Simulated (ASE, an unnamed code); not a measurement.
# C(110) slab, H on the bottom face (90 atoms): support functions against a reference

Aim: test how closely localised support functions follow the reference on C(110) slab, H on the bottom face (90 atoms), and at what cost. A setting counts as converged where the r.m.s. difference of forces stays under 1 % of the r.m.s. force.

Program: the unnamed code. Level of theory: Kohn-Sham DFT, LDA, PAW (set soft_2), plane waves. Results are calculated unless marked as measured.

### Step 1. The starting structure

The cell holds 90 atoms: 60 C and 30 H. Cell: a = 12.611 Å, b = 10.701 Å, c = 14.151 Å, α = 90.0°, β = 90.0°, γ = 90.0°. It derives from C (diamond-structure). Diamond-structure C (a = 3.567 Å), (110) slab of 2 atomic planes, 5 x 3 surface cells, H on the broken bonds of the bottom face, 12 Å of vacuum; displaced by a Gaussian of 0.02 Å. Regions: slab, 60 atoms (60 C); hydrogen, 30 atoms (30 H). Vacuum lies along c.

What the set-up can't give: Beside vacuum, support functions can miss their usual error bounds without a warning. The main run has no spin polarisation, so any moments at edges, vacancies or dangling bonds can't form in it. Only the Γ point is sampled, in a cell whose shortest periodic width is 11 Å.

### Step 2. Plane-wave single point

The first run fixes the reference, at a cutoff of 420 eV.

input.yaml

```yaml
crystal:
  lattice:
    - [12.61125, 0.0, 0.0]
    - [0.0, 10.701, 0.0]
    - [0.0, 0.0, 14.15111]
  atoms:
    - { symbol: C, position: [0.90047, 0.16544, 0.48653] }
    - { symbol: C, position: [0.99961, 0.08516, 0.48665] }
    - { symbol: C, position: [0.00217, 0.99974, 0.57556] }
    - { symbol: C, position: [0.89902, 0.25417, 0.57613] }
    - { symbol: C, position: [0.1023, 0.16843, 0.4873] }
    - { symbol: C, position: [0.19946, 0.08842, 0.48817] }
    - { symbol: C, position: [0.20217, 0.00169, 0.57627] }
    - { symbol: C, position: [0.10177, 0.24913, 0.57457] }
    - { symbol: C, position: [0.89832, 0.50317, 0.48762] }
    - { symbol: C, position: [0.00297, 0.41762, 0.48854] }
    - { symbol: C, position: [0.00086, 0.33612, 0.57691] }
    - { symbol: C, position: [0.8974, 0.58155, 0.57478] }
    - { symbol: C, position: [0.29936, 0.16766, 0.48562] }
    - { symbol: C, position: [0.40103, 0.07858, 0.48879] }
    - { symbol: C, position: [0.39908, 0.99802, 0.57838] }
    - { symbol: C, position: [0.3023, 0.25191, 0.57857] }
    - { symbol: C, position: [0.09824, 0.49744, 0.48813] }
    - { symbol: C, position: [0.19448, 0.41753, 0.48764] }
    - { symbol: C, position: [0.19832, 0.33644, 0.57312] }
    - { symbol: C, position: [0.09793, 0.58318, 0.57458] }
    - { symbol: C, position: [0.89746, 0.83285, 0.48852] }
    - { symbol: C, position: [0.00018, 0.7527, 0.48659] }
    - { symbol: C, position: [0.99795, 0.67216, 0.57684] }
    - { symbol: C, position: [0.90253, 0.91737, 0.57898] }
    - { symbol: C, position: [0.50051, 0.16808, 0.48927] }
    - { symbol: C, position: [0.60003, 0.08245, 0.48645] }
    - { symbol: C, position: [0.60192, 4.0e-05, 0.5764] }
    - { symbol: C, position: [0.4959, 0.25033, 0.57859] }
    - { symbol: C, position: [0.30223, 0.50351, 0.48505] }
    - { symbol: C, position: [0.39773, 0.41671, 0.48879] }
    - { symbol: C, position: [0.39993, 0.3341, 0.57756] }
    - { symbol: C, position: [0.30173, 0.58197, 0.57447] }
    - { symbol: C, position: [0.10058, 0.83249, 0.48609] }
    - { symbol: C, position: [0.19976, 0.75089, 0.48468] }
    - { symbol: C, position: [0.20307, 0.66462, 0.57499] }
    - { symbol: C, position: [0.09825, 0.91785, 0.57744] }
    - { symbol: C, position: [0.70085, 0.16823, 0.48484] }
    - { symbol: C, position: [0.79942, 0.08355, 0.4846] }
    - { symbol: C, position: [0.80111, 0.00214, 0.5765] }
    - { symbol: C, position: [0.70104, 0.24968, 0.57389] }
    - { symbol: C, position: [0.49747, 0.50063, 0.48673] }
    - { symbol: C, position: [0.60304, 0.41505, 0.48747] }
    - { symbol: C, position: [0.60126, 0.33574, 0.57772] }
    - { symbol: C, position: [0.49949, 0.58686, 0.57565] }
    - { symbol: C, position: [0.30021, 0.83452, 0.48825] }
    - { symbol: C, position: [0.39938, 0.74933, 0.48813] }
    - { symbol: C, position: [0.39885, 0.66805, 0.5745] }
    - { symbol: C, position: [0.30067, 0.91773, 0.57701] }
    - { symbol: C, position: [0.70075, 0.50062, 0.48569] }
    - { symbol: C, position: [0.80254, 0.42036, 0.48529] }
    - { symbol: C, position: [0.79735, 0.33323, 0.57499] }
    - { symbol: C, position: [0.70156, 0.58257, 0.57833] }
    - { symbol: C, position: [0.50041, 0.83482, 0.48601] }
    - { symbol: C, position: [0.59986, 0.75397, 0.48765] }
    - { symbol: C, position: [0.60143, 0.66876, 0.57548] }
    - { symbol: C, position: [0.49786, 0.91751, 0.57577] }
    - { symbol: C, position: [0.69965, 0.83695, 0.48729] }
    - { symbol: C, position: [0.79985, 0.74954, 0.48536] }
    - { symbol: C, position: [0.80107, 0.668, 0.57676] }
    - { symbol: C, position: [0.69978, 0.91519, 0.57596] }
    - { symbol: H, position: [0.90146, 0.22595, 0.42411] }
    - { symbol: H, position: [0.99941, 0.02718, 0.42502] }
    - { symbol: H, position: [0.0981, 0.22486, 0.426] }
    - { symbol: H, position: [0.20098, 0.02554, 0.42289] }
    - { symbol: H, position: [0.90007, 0.55789, 0.42131] }
    - { symbol: H, position: [0.00022, 0.35629, 0.42478] }
    - { symbol: H, position: [0.29899, 0.22822, 0.4248] }
    - { symbol: H, position: [0.39848, 0.02412, 0.42226] }
    - { symbol: H, position: [0.10101, 0.55931, 0.42405] }
    - { symbol: H, position: [0.2026, 0.35956, 0.42555] }
    - { symbol: H, position: [0.89732, 0.89198, 0.42289] }
    - { symbol: H, position: [0.9967, 0.69498, 0.42399] }
    - { symbol: H, position: [0.49901, 0.22466, 0.42194] }
    - { symbol: H, position: [0.5999, 0.02299, 0.42322] }
    - { symbol: H, position: [0.30002, 0.5599, 0.42217] }
    - { symbol: H, position: [0.40383, 0.35959, 0.42657] }
    - { symbol: H, position: [0.09754, 0.89927, 0.42443] }
    - { symbol: H, position: [0.20123, 0.68931, 0.42451] }
    - { symbol: H, position: [0.69856, 0.2276, 0.4223] }
    - { symbol: H, position: [0.80284, 0.02581, 0.42671] }
    - { symbol: H, position: [0.49867, 0.56079, 0.4252] }
    - { symbol: H, position: [0.60139, 0.36025, 0.42232] }
    - { symbol: H, position: [0.3013, 0.89265, 0.42599] }
    - { symbol: H, position: [0.39959, 0.69539, 0.42551] }
    - { symbol: H, position: [0.69907, 0.55912, 0.42155] }
    - { symbol: H, position: [0.80097, 0.35584, 0.42346] }
    - { symbol: H, position: [0.49859, 0.89354, 0.42419] }
    - { symbol: H, position: [0.6029, 0.68897, 0.42338] }
    - { symbol: H, position: [0.69996, 0.89137, 0.42322] }
    - { symbol: H, position: [0.80204, 0.69144, 0.42293] }
kpoints:
  mp_grid: { grid: [1, 1, 1] }
hamiltonian:
  xc: lda
scf:
  occupations: { method: fermi_dirac, width: 0.05 }
output:
  forces: true
  populations: true
  dos:
    method: { smearing: { sigma: 0.15 } }
    de: 0.1
    projected:
      site_lists:
        C: [C]
        H: [H]
        slab: [0, 1, 2, 3, 4, 5, 6, 7, 8, 9, 10, 11, 12, 13, 14, 15, 16, 17, 18, 19, 20, 21, 22, 23, 24, 25, 26, 27, 28, 29, 30, 31, 32, 33, 34, 35, 36, 37, 38, 39, 40, 41, 42, 43, 44, 45, 46, 47, 48, 49, 50, 51, 52, 53, 54, 55, 56, 57, 58, 59]
        hydrogen: [60, 61, 62, 63, 64, 65, 66, 67, 68, 69, 70, 71, 72, 73, 74, 75, 76, 77, 78, 79, 80, 81, 82, 83, 84, 85, 86, 87, 88, 89]
  eigenvalues: true
  write_density: true
  write_potential: true
  volumetric_format: npy
```

The run is started by

```console
> dft run input.yaml --threads 8 --pin off --max-ram 15872MiB --backend cpu --events-out ev --progress --plain --runs-dir out
```

Numbers of over 12 decimals in the logs are rounded to 6 here.

Log:

```text
Engine: dft, aarch64-unknown-linux-gnu
Pseudopotentials: kind: paw
Pseudopotential: C, paw, valence charge 4, recommended cutoff 420 eV (normal), C.paw
Pseudopotential: H, paw, valence charge 1, recommended cutoff 420 eV (normal), H.paw
Functional definition: SPW92
  exchange = slater_x
  correlation = pw_c
Crystal: 90 atoms, lattice volume = 1909.735 Å³
Basis set: ecut = 420 eV, 37391 PW (Γ)
Bands: 225, of which v1, the nominal top of the filled ones, is band 135 counted from 1 (134 counted from 0)
Symmetry: 1 space group operations
Space group: P1 (ITA 1), of the structure as read, at distance tolerance 1.2e-4 Å
k-points: 1
Non-local potential: C, projectors of the file, l = 0: 2, l = 1: 2, l = 2: 1
Non-local potential: H, projectors of the file, l = 0: 2, l = 1: 1
PAW form: soft (Blöchl's): semilocal exchange-correlation on the pseudo side does not see the compensation charge
PAW frozen core: C, regenerated for the run's functional, and the local potential with it (the file was generated under x = pbe(κ = 0.804, μ = 0.219515), c = pbe(β = 0.066725))
PAW one-centre angular grid: C, 110 points (default); XC on 64 Gauss nodes
PAW one-centre angular grid: H, 110 points (default); XC on 64 Gauss nodes
Initial density: superposition of atomic densities (neutral atoms: chi_scale 0, normalization atom), corrected by the library's trained network
Initial wavefunctions: pseudopotential atomic-orbital guess
Functional: x = slater, c = lda
SCF iter   1: F=—  HF=-14987.238019 eV  |F-HF|=—  |Δ(HF+E_count)|=         —  Δρ=1.03e-2  dr2=7.99e0  ethr=1.77e-3  ⟨swp⟩=8.0  Hψ=1206  notcnv=0  defer=58
preconditioner: auto → Resta (q_TF=auto, 1.969 Å⁻¹)  ε∞=2.0  [insulator: Δε(μ)=0.662 eV  Ē_g=13.691 eV  σ=0.050 eV  W_gap=1.00  n_scr=244 (ndim 8)  ℏωp=14.0 eV  f_vac=0.628  D(μ)=0.28/eV (n_scr^D=0)  ε∞_Penn≈2.0  vacuum switching on, ρ_ref=1.4e-2 e/Å³]
SCF iter   2: F=—  HF=-14985.810162 eV  |F-HF|=—  |Δ(HF+E_count)|=    1.43e0  Δρ=6.21e-3  dr2=1.45e0  ethr=1.77e-3  ⟨swp⟩=4.0  Hψ=388  notcnv=0  defer=70
SCF iter   3: F=—  HF=-14985.770778 eV  |F-HF|=—  |Δ(HF+E_count)|=   3.94e-2  Δρ=5.94e-3  dr2=2.48e0  ethr=5.36e-4  ⟨swp⟩=2.0  Hψ=245  notcnv=0  defer=70
SCF iter   4: F=—  HF=-14985.608782 eV  |F-HF|=—  |Δ(HF+E_count)|=   1.62e-1  Δρ=2.24e-3  dr2=1.86e-1  ethr=5.36e-4  ⟨swp⟩=1.0  Hψ=259  notcnv=0  defer=70
SCF iter   5: F=—  HF=-14985.626706 eV  |F-HF|=—  |Δ(HF+E_count)|=   1.79e-2  Δρ=2.65e-3  dr2=4.18e-1  ethr=6.90e-5  ⟨swp⟩=2.0  Hψ=234  notcnv=0  defer=70
SCF iter   6: F=—  HF=-14985.596134 eV  |F-HF|=—  |Δ(HF+E_count)|=   3.06e-2  Δρ=7.05e-4  dr2=1.46e-2  ethr=6.90e-5  ⟨swp⟩=2.0  Hψ=173  notcnv=0  defer=70
SCF iter   7: F=—  HF=-14985.595693 eV  |F-HF|=—  |Δ(HF+E_count)|=   4.41e-4  Δρ=3.65e-4  dr2=3.08e-3  ethr=5.42e-6  ⟨swp⟩=2.0  Hψ=247  notcnv=0  defer=70
SCF iter   8: F=—  HF=-14985.596012 eV  |F-HF|=—  |Δ(HF+E_count)|=   3.19e-4  Δρ=3.05e-4  dr2=5.06e-3  ethr=1.14e-6  ⟨swp⟩=2.0  Hψ=209  notcnv=0  defer=70
SCF iter   9: F=—  HF=-14985.595804 eV  |F-HF|=—  |Δ(HF+E_count)|=   2.08e-4  Δρ=1.21e-4  dr2=3.92e-4  ethr=1.14e-6  ⟨swp⟩=1.0  Hψ=155  notcnv=0  defer=70
SCF iter  10: F=—  HF=-14985.595839 eV  |F-HF|=—  |Δ(HF+E_count)|=   3.54e-5  Δρ=8.52e-5  dr2=2.37e-4  ethr=1.45e-7  ⟨swp⟩=2.0  Hψ=207  notcnv=0  defer=70
SCF iter  11: F=—  HF=-14985.595848 eV  |F-HF|=—  |Δ(HF+E_count)|=   9.07e-6  Δρ=5.69e-5  dr2=8.86e-5  ethr=8.78e-8  ⟨swp⟩=1.0  Hψ=155  notcnv=0  defer=70
SCF iter  12: F=—  HF=-14985.596718 eV  |F-HF|=—  |Δ(HF+E_count)|=   8.69e-4  Δρ=3.70e-5  dr2=2.84e-5  ethr=3.28e-8  ⟨swp⟩=1.0  Hψ=225  notcnv=0  defer=70
SCF iter  13: F=—  HF=-14985.596725 eV  |F-HF|=—  |Δ(HF+E_count)|=   7.66e-6  Δρ=1.54e-5  dr2=6.85e-6  ethr=1.05e-8  ⟨swp⟩=2.0  Hψ=273  notcnv=0  defer=70
SCF iter  14: F=—  HF=-14985.596727 eV  |F-HF|=—  |Δ(HF+E_count)|=   1.54e-6  Δρ=9.67e-6  dr2=3.98e-6  ethr=2.54e-9  ⟨swp⟩=3.0  Hψ=225  notcnv=0  defer=70
SCF iter  15: F=—  HF=-14985.596727 eV  |F-HF|=—  |Δ(HF+E_count)|=   5.72e-8  Δρ=6.00e-6  dr2=6.44e-7  ethr=1.47e-9  ⟨swp⟩=1.0  Hψ=155  notcnv=0  defer=70
SCF iter  16: F=—  HF=-14985.596727 eV  |F-HF|=—  |Δ(HF+E_count)|=   1.09e-7  Δρ=3.94e-6  dr2=3.94e-7  ethr=2.39e-10  ⟨swp⟩=2.0  Hψ=224  notcnv=0  defer=70
SCF iter  17: F=—  HF=-14985.596727 eV  |F-HF|=—  |Δ(HF+E_count)|=   5.35e-8  Δρ=2.93e-6  dr2=3.01e-7  ethr=1.46e-10  ⟨swp⟩=3.0  Hψ=261  notcnv=0  defer=70
SCF iter  18: F=-14985.596727 eV  HF=-14985.596727 eV  |F-HF|=1.16e-8  |Δ(HF+E_count)|=  9.57e-10  Δρ=1.03e-6  dr2=2.99e-8  ethr=3.70e-11  ⟨swp⟩=32.0  Hψ=2414  notcnv=0
SCF 1 converged in 18 iterations: F = -14985.596727 eV  dr2 = 2.99e-8
  greatest PAW one-centre occupation: 0.650 electrons in one spin orbital (limit 2), on the C atom at site 16 (counted from 0), in its partial waves of l = 0
WARN: The output density's exchange-correlation potential varies sharply where the density is thin. Do not read a vacuum level from v_tot or v_xc, or from such a field of the output density. On a cell that repeats whose density bears no net charge and no dipole along the vacuum's axis use v_es (v_loc + v_h of the components); [...]
SCF converged after 18 iterations
Free energy (F): -14985.596727 eV
Harris-Foulkes:  -14985.596727 eV  (|F-HF|=1.16e-8)
Internal energy: -14985.592740 eV  (E = F + TS)
E sigma→0 (E₀):  -14985.594733 eV
Entropy (-TS):   -0.003987 eV (-0.044 meV/atom)
Fermi energy:    -1.290832 eV
--- Per-component energies (eV) ---
  E_band       = -2493.373624
  E_kinetic    = 5743.705646
  E_local      = -77280.928267  (includes V_loc(G=0)·N_el)
  E_nonlocal   = 1708.015901
  E_hartree    = 35816.511233
  E_xc         = -3080.428669
  E_vxc        = -3844.928115  (∫ρ·V_xc dr)
  E_paw        = -5505.022773  (= ΣΔE_a)
  E_vpaw       = -452.231559  (= ΣTr[D̂ρ^β])
  E_aug_tail   = -0.038867  (compensation charges beyond the density's cutoff)
  E_ewald      = 27608.823107
  E_core_change = 3.769950  (= ΣΔE_core)
  E_smearing   = -0.003987  (= −TS)
  E_closure    = 0.000000  (closes the sum)
  Σ components = -14985.596727   (vs F -14985.596727, Δ=0.00e0)
--- Forces (eV/Å), atoms counted from 1 ---
  atom   1  C     -0.24545717    -1.47238714     2.65455067
  atom   2  C      0.70854943     2.48961613     3.30402308
  atom   3  C     -0.41315216    -4.14115681    -1.57145523
  atom   4  C      0.25789968     3.73489731    -2.11457378
  atom   5  C     -1.36199354    -3.23779801     2.80215573
  atom   6  C      0.75734168     0.45171122     1.09998359
  atom   7  C     -0.71180255    -4.35617785    -1.97227774
  atom   8  C     -0.53219241     5.21393960    -1.06386312
  atom   9  C      1.43410796    -3.23660322     1.28963655
  atom  10  C     -2.20955378     1.90291535     1.39959697
  atom  11  C     -0.41962492    -4.96800474    -1.71923761
  atom  12  C      0.70984514     5.90553522    -0.97540142
  atom  13  C      0.81597449    -2.76081748     3.78700964
  atom  14  C     -0.65863817     4.20900805     1.59050281
[...]
atom  89  H      0.02050443     0.75198933    -0.85483695
  atom  90  H     -0.09462691    -0.47935089    -0.76194051
  max |Σ_I F_I| component: 4.14e-4 eV/Å
--- Band table (eV) ---
  k-point 0: bands = ["-20.0791", "-19.3874", "-19.3724", "-19.1519", [... 209 levels ...], "6.8974", "6.9092", "6.9795", "7.0271", "7.0564", "7.1251", "7.1447", "7.1692", "7.2173", "7.2520", "7.2958", "7.3549"]
--- Löwdin populations: 90 sites ---
  site symbol       q [e]
     0      C      4.0895
     1      C      4.0996
     2      C      3.9768
[...]
89      H      0.8416
  spilling = 0.008224 (of n_electrons = 270.000000)
```

It took 12 s on 8 threads of Arm Neoverse V1, shared host; peak memory 1.5 GiB; 88 s of CPU time.

The program notes that the exchange-correlation potential is rough where the density is thin.

The run gave:

| Item | Value |
| --- | --- |
| free energy | -14985.5967 eV |
| free energy per atom | -166.5066 eV/atom |
| SCF cycles | 18 |
| r.m.s. force component | 2.156 eV/Å |
| longest force | 6.088 eV/Å |
| Fermi energy | -1.291 eV |
| gap (highest filled to lowest empty level) | 0.7144 eV |
| spilling of the projection | 0.008224 |

Neighbours are counted within 1.85 Å (C-C), 1.34 Å (C-H).

Length of the force by element and coordination:

| element | coordination | atoms | mean length of the force (eV/Å) | spread | least | most |
| --- | --- | --- | --- | --- | --- | --- |
| C | all | 60 | 4.38 | 1.06 | 1.24 | 6.09 |
| C | 3 | 30 | 5.01 | 0.430 | 4.30 | 6.09 |
| C | 4 | 30 | 3.76 | 1.13 | 1.24 | 6.09 |
| H | all | 30 | 0.891 | 0.613 | 0.104 | 3.10 |

Löwdin charges by element and coordination (they lack the spilled electrons, 0.025 e an atom on average):

| element | coordination | atoms | mean charge (e) | spread | least | most |
| --- | --- | --- | --- | --- | --- | --- |
| C | all | 60 | -0.0389 | 0.0574 | -0.113 | 0.0353 |
| C | 3 | 30 | 0.0178 | 0.009 | -3.0e-4 | 0.0353 |
| C | 4 | 30 | -0.0956 | 0.0087 | -0.113 | -0.079 |
| H | all | 30 | 0.152 | 0.0092 | 0.135 | 0.175 |

By region:

| region | atoms | mean length of the force (eV/Å) |
| --- | --- | --- |
| slab | 60 | 4.38 |
| hydrogen | 30 | 0.891 |

States in the cell by windows of 1 eV, zero at the Fermi level; the larger projections on atomic orbitals stand beside the total:

| from (eV) | to (eV) | total | slab | C p | H s | hydrogen | C s |
| --- | --- | --- | --- | --- | --- | --- | --- |
| -18 | -17 | 11.7 | 10.7 | 2.9 | 0.9 | 0.9 | 7.7 |
| -17 | -16 | 2.1 | 2.0 | 0.7 | 0.1 | 0.1 | 1.3 |
| -16 | -15 | 12.8 | 11.9 | 4.4 | 0.8 | 0.8 | 7.5 |
| -15 | -14 | 9.9 | 9.4 | 3.5 | 0.5 | 0.5 | 5.9 |
| -14 | -13 | 10.4 | 9.6 | 3.6 | 0.8 | 0.8 | 6.0 |
| -13 | -12 | 7.4 | 6.9 | 2.8 | 0.5 | 0.5 | 4.0 |
| -12 | -11 | 14.4 | 13.0 | 8.4 | 1.2 | 1.2 | 4.6 |
| -11 | -10 | 15.6 | 13.1 | 8.1 | 2.4 | 2.4 | 5.0 |
| -10 | -9 | 8.0 | 7.5 | 5.0 | 0.5 | 0.5 | 2.5 |
| -9 | -8 | 22.0 | 18.6 | 15.5 | 3.1 | 3.1 | 3.1 |
| -8 | -7 | 11.1 | 9.7 | 8.6 | 1.3 | 1.3 | 1.1 |
| -7 | -6 | 26.6 | 23.5 | 21.4 | 3.0 | 3.0 | 2.1 |
| -6 | -5 | 28.5 | 25.5 | 23.8 | 2.8 | 2.8 | 1.7 |
| -5 | -4 | 28.8 | 25.1 | 23.7 | 3.6 | 3.6 | 1.3 |
| -4 | -3 | 19.0 | 17.7 | 17.1 | 1.2 | 1.2 | 0.6 |
| -3 | -2 | 1.0 | 1.0 | 1.0 | 0.0 | 0.0 | 0.0 |
| -2 | -1 | 13.7 | 12.4 | 11.9 | 1.2 | 1.2 | 0.6 |
| -1 | 0 | 21.3 | 20.0 | 18.4 | 1.0 | 1.0 | 1.6 |
| 0 | 1 | 24.0 | 23.0 | 19.6 | 0.8 | 0.8 | 3.3 |
| 1 | 2 | 3.7 | 3.5 | 3.0 | 0.2 | 0.2 | 0.4 |
| 2 | 3 | 4.4 | 2.7 | 2.3 | 0.5 | 0.5 | 0.4 |
| 3 | 4 | 8.0 | 2.2 | 1.3 | 1.9 | 1.9 | 0.9 |
| 4 | 5 | 12.9 | 3.3 | 1.8 | 3.0 | 3.0 | 1.5 |

Between -20 and -18 eV lie 6 more states.

The levels nearest the highest filled one (over half full), pooled over k-points and spins:

| level less the highest filled one (eV) | occupation |
| --- | --- |
| -0.143 | 2 |
| -0.126 | 2 |
| -0.0936 | 2 |
| -0.0269 | 2.00 |
| -0.0115 | 2.00 |
| 0 | 2.00 |
| 0.714 | 0.001 |
| 0.717 | 0.001 |
| 0.734 | 0.001 |
| 0.763 | 0.001 |
| 0.862 | 0 |
| 0.896 | 0 |

Planar average of the electrostatic potential energy along the normal, with the Fermi level as zero, after a running mean with a triangular window 4 Å wide at its base:

| height (Å) | potential energy (eV) |
| --- | --- |
| 0.0 | 4.85 |
| 0.4 | 4.73 |
| 0.7 | 4.65 |
| 1.2 | 4.52 |
| 1.6 | 4.40 |
| 2.1 | 4.28 |
| 2.4 | 4.19 |
| 2.8 | 4.07 |
| 3.2 | 3.93 |
| 3.5 | 3.82 |
| 4.0 | 3.52 |
| 4.4 | 2.93 |
| 4.9 | 1.80 |
| 5.2 | 0.61 |
| 5.6 | -1.59 |
| 6.0 | -4.02 |
| 6.3 | -5.72 |
| 6.8 | -7.99 |
| 7.2 | -8.84 |
| 7.7 | -8.38 |
| 8.0 | -7.55 |
| 8.4 | -5.20 |
| 8.8 | -1.92 |
| 9.1 | 0.09 |
| 9.6 | 2.51 |
| 10.0 | 4.37 |
| 10.5 | 5.37 |
| 10.8 | 5.59 |
| 11.2 | 5.61 |
| 11.6 | 5.53 |
| 11.9 | 5.46 |
| 12.4 | 5.34 |
| 12.8 | 5.22 |
| 13.3 | 5.09 |
| 13.6 | 5.01 |
| 14.0 | 4.89 |

Valence density in the cb plane at fractional x = 0.000, with atoms of C and H within 0.2 Å of it. It is the smooth field of the valence electrons, not physical close to the nuclei.

Ten steps, logarithmic in the rise over the least value, from '0' (0.0 e/Å³) to '9' (1.9 e/Å³), each cell a mean:
```
0000000000000013455567998642100000000000
0000000000000012233346787531000000000000
0000000000000011234444555421000000000000
0000000000000001345665433221000000000000
0000000000000012468987543321000000000000
0000000000000013689998765431000000000000
0000000000000025899999998642100000000000
0000000000000025798888999742100000000000
0000000000000013455567998642100000000000
0000000000000012233346776531000000000000
0000000000000011234444554321000000000000
0000000000000001245665433211000000000000
0000000000000012357887543221000000000000
0000000000000013579998765421000000000000
0000000000000024799999998642000000000000
0000000000000125898889999742100000000000
0000000000000013565567998642100000000000
0000000000000012333346777531000000000000
0000000000000011234444554321000000000000
0000000000000001345665433211000000000000
0000000000000012468987543211000000000000
0000000000000013579998765421000000000000
0000000000000025799999987632000000000000
0000000000000025798889998742100000000000
```
Columns run along c (14.2 Å), rows up along b (10.7 Å). Atoms in or near the plane, at fractional coordinates: C at (0.49, 0.09), C at (0.58, 0.00), C at (0.49, 0.42), C at (0.58, 0.34), C at (0.49, 0.75), C at (0.58, 0.67), H at (0.43, 0.03), H at (0.42, 0.36), H at (0.42, 0.69).

(Continued in part 2 of 2.)

[Logs are printed without paths, hosts, clocks, repeated set-up lines and the standing remarks that a program may print on its own settings, such as how far it seeks lower states.]

[Hosts, paths, dates, database ids (printed as entryN), source tags and the programs' standing remarks are cut or masked in the printed files.]
